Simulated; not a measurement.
## Hf2CCl2 MXene monolayer: dipole of the cell against applied field, fitted and tested on a withheld row

System: Hf2CCl2 MXene monolayer, 2 Cl, 2 Hf and 1 C in the cell. Cell as run: a = 3.379, b = 3.379, c = 23.918 Å, angles 90.0, 90.0, 120.0°, 5 atoms. From the study “Hf2CCl2 MXene monolayer in a perpendicular field”.

Method: plane-wave DFT, PBE-D3(BJ), built-in PAW; response to a field along the normal, atoms held. The program's warnings: vacuum below Fermi and xc potential rough in thin density. There is no gap over 0.03 eV, with or without the field. The main runs have no spin polarisation; a magnetic state could lie lower and would change these results. The field series itself is without spin-orbit coupling.

The table, with one value held back:

```tsv
applied field (V/Å)	dipole of the cell (e·Å)
-0.3	-0.1173
-0.1	-0.0391
0	0.0000
0.1	?
0.5	0.1956
```

Q: Fit the rows given and predict the dipole of the cell at applied field = 0.1 V/Å.

**Law.** In a weak field the induced dipole is proportional to the field, so the points should lie on a straight line whose intercept is the permanent dipole. In symbols, p = c0 + c1 F, with dipole of the cell in e·Å.

**Fit.** Least squares on 4 rows: the means are 0.025 for F and 0.0098 for the value; the sums about the means are Sxx = 0.3475 and Sxy = 0.13592. So c1 = Sxy/Sxx = 0.391137 and c0 = 0.0098 − c1 × 0.025 = 2.1583e-5.

```tsv
applied field (V/Å)	computed	fit	computed − fit
-0.3	-0.1173	-0.11732	0.00002
-0.1	-0.0391	-0.03909	-0.00001
0	0.0000	0.00002	-0.00002
0.5	0.1956	0.19559	0.00001
```

The slope, 0.391 e Å²/V, is the response of the cell; times 14.40 eV Å it is a polarisability volume α of 5.63 Å³. Over the cell's area of 9.886 Å², 4πα/A = 7.16 Å, which in a slab model is d (1 − 1/ε).

**Prediction.** At applied field = 0.1 V/Å the law predicts 0.03914 e·Å. The computed value is 0.0391 e·Å, within one unit of its last digit of the prediction. The row lies between fitted rows, so this is an interpolation. The miss is of the size of the rounding of the printed values.

Wall times in the study that this comes from, which may hold more runs than are used here (PBE-D3(BJ), Hf2CCl2, 5 atoms, k-mesh 18×18×1, cutoff 420 eV), all on 4 threads of Intel Xeon Platinum 8259CL at 2.50GHz (Skylake/Cascade Lake), shared host:

| run | runs | wall time |
| --- | --- | --- |
| SCF, bands and DOS | 2 | 27 to 34 s each |
| SCF and bands | 3 | 19 to 24 s each |

[Logs are printed without paths, hosts, clocks, repeated set-up lines and the standing remarks that a program may print on its own settings, such as how far it seeks lower states.]

[Hosts, paths, dates, database ids (printed as entryN), source tags and the programs' standing remarks are cut or masked in the printed files.]

[Maps of the electrostatic potential energy from the program leave out the sawtooth potential of an applied field or a dipole correction, so their vacuum need not be flat; planar profiles and work functions include it.]
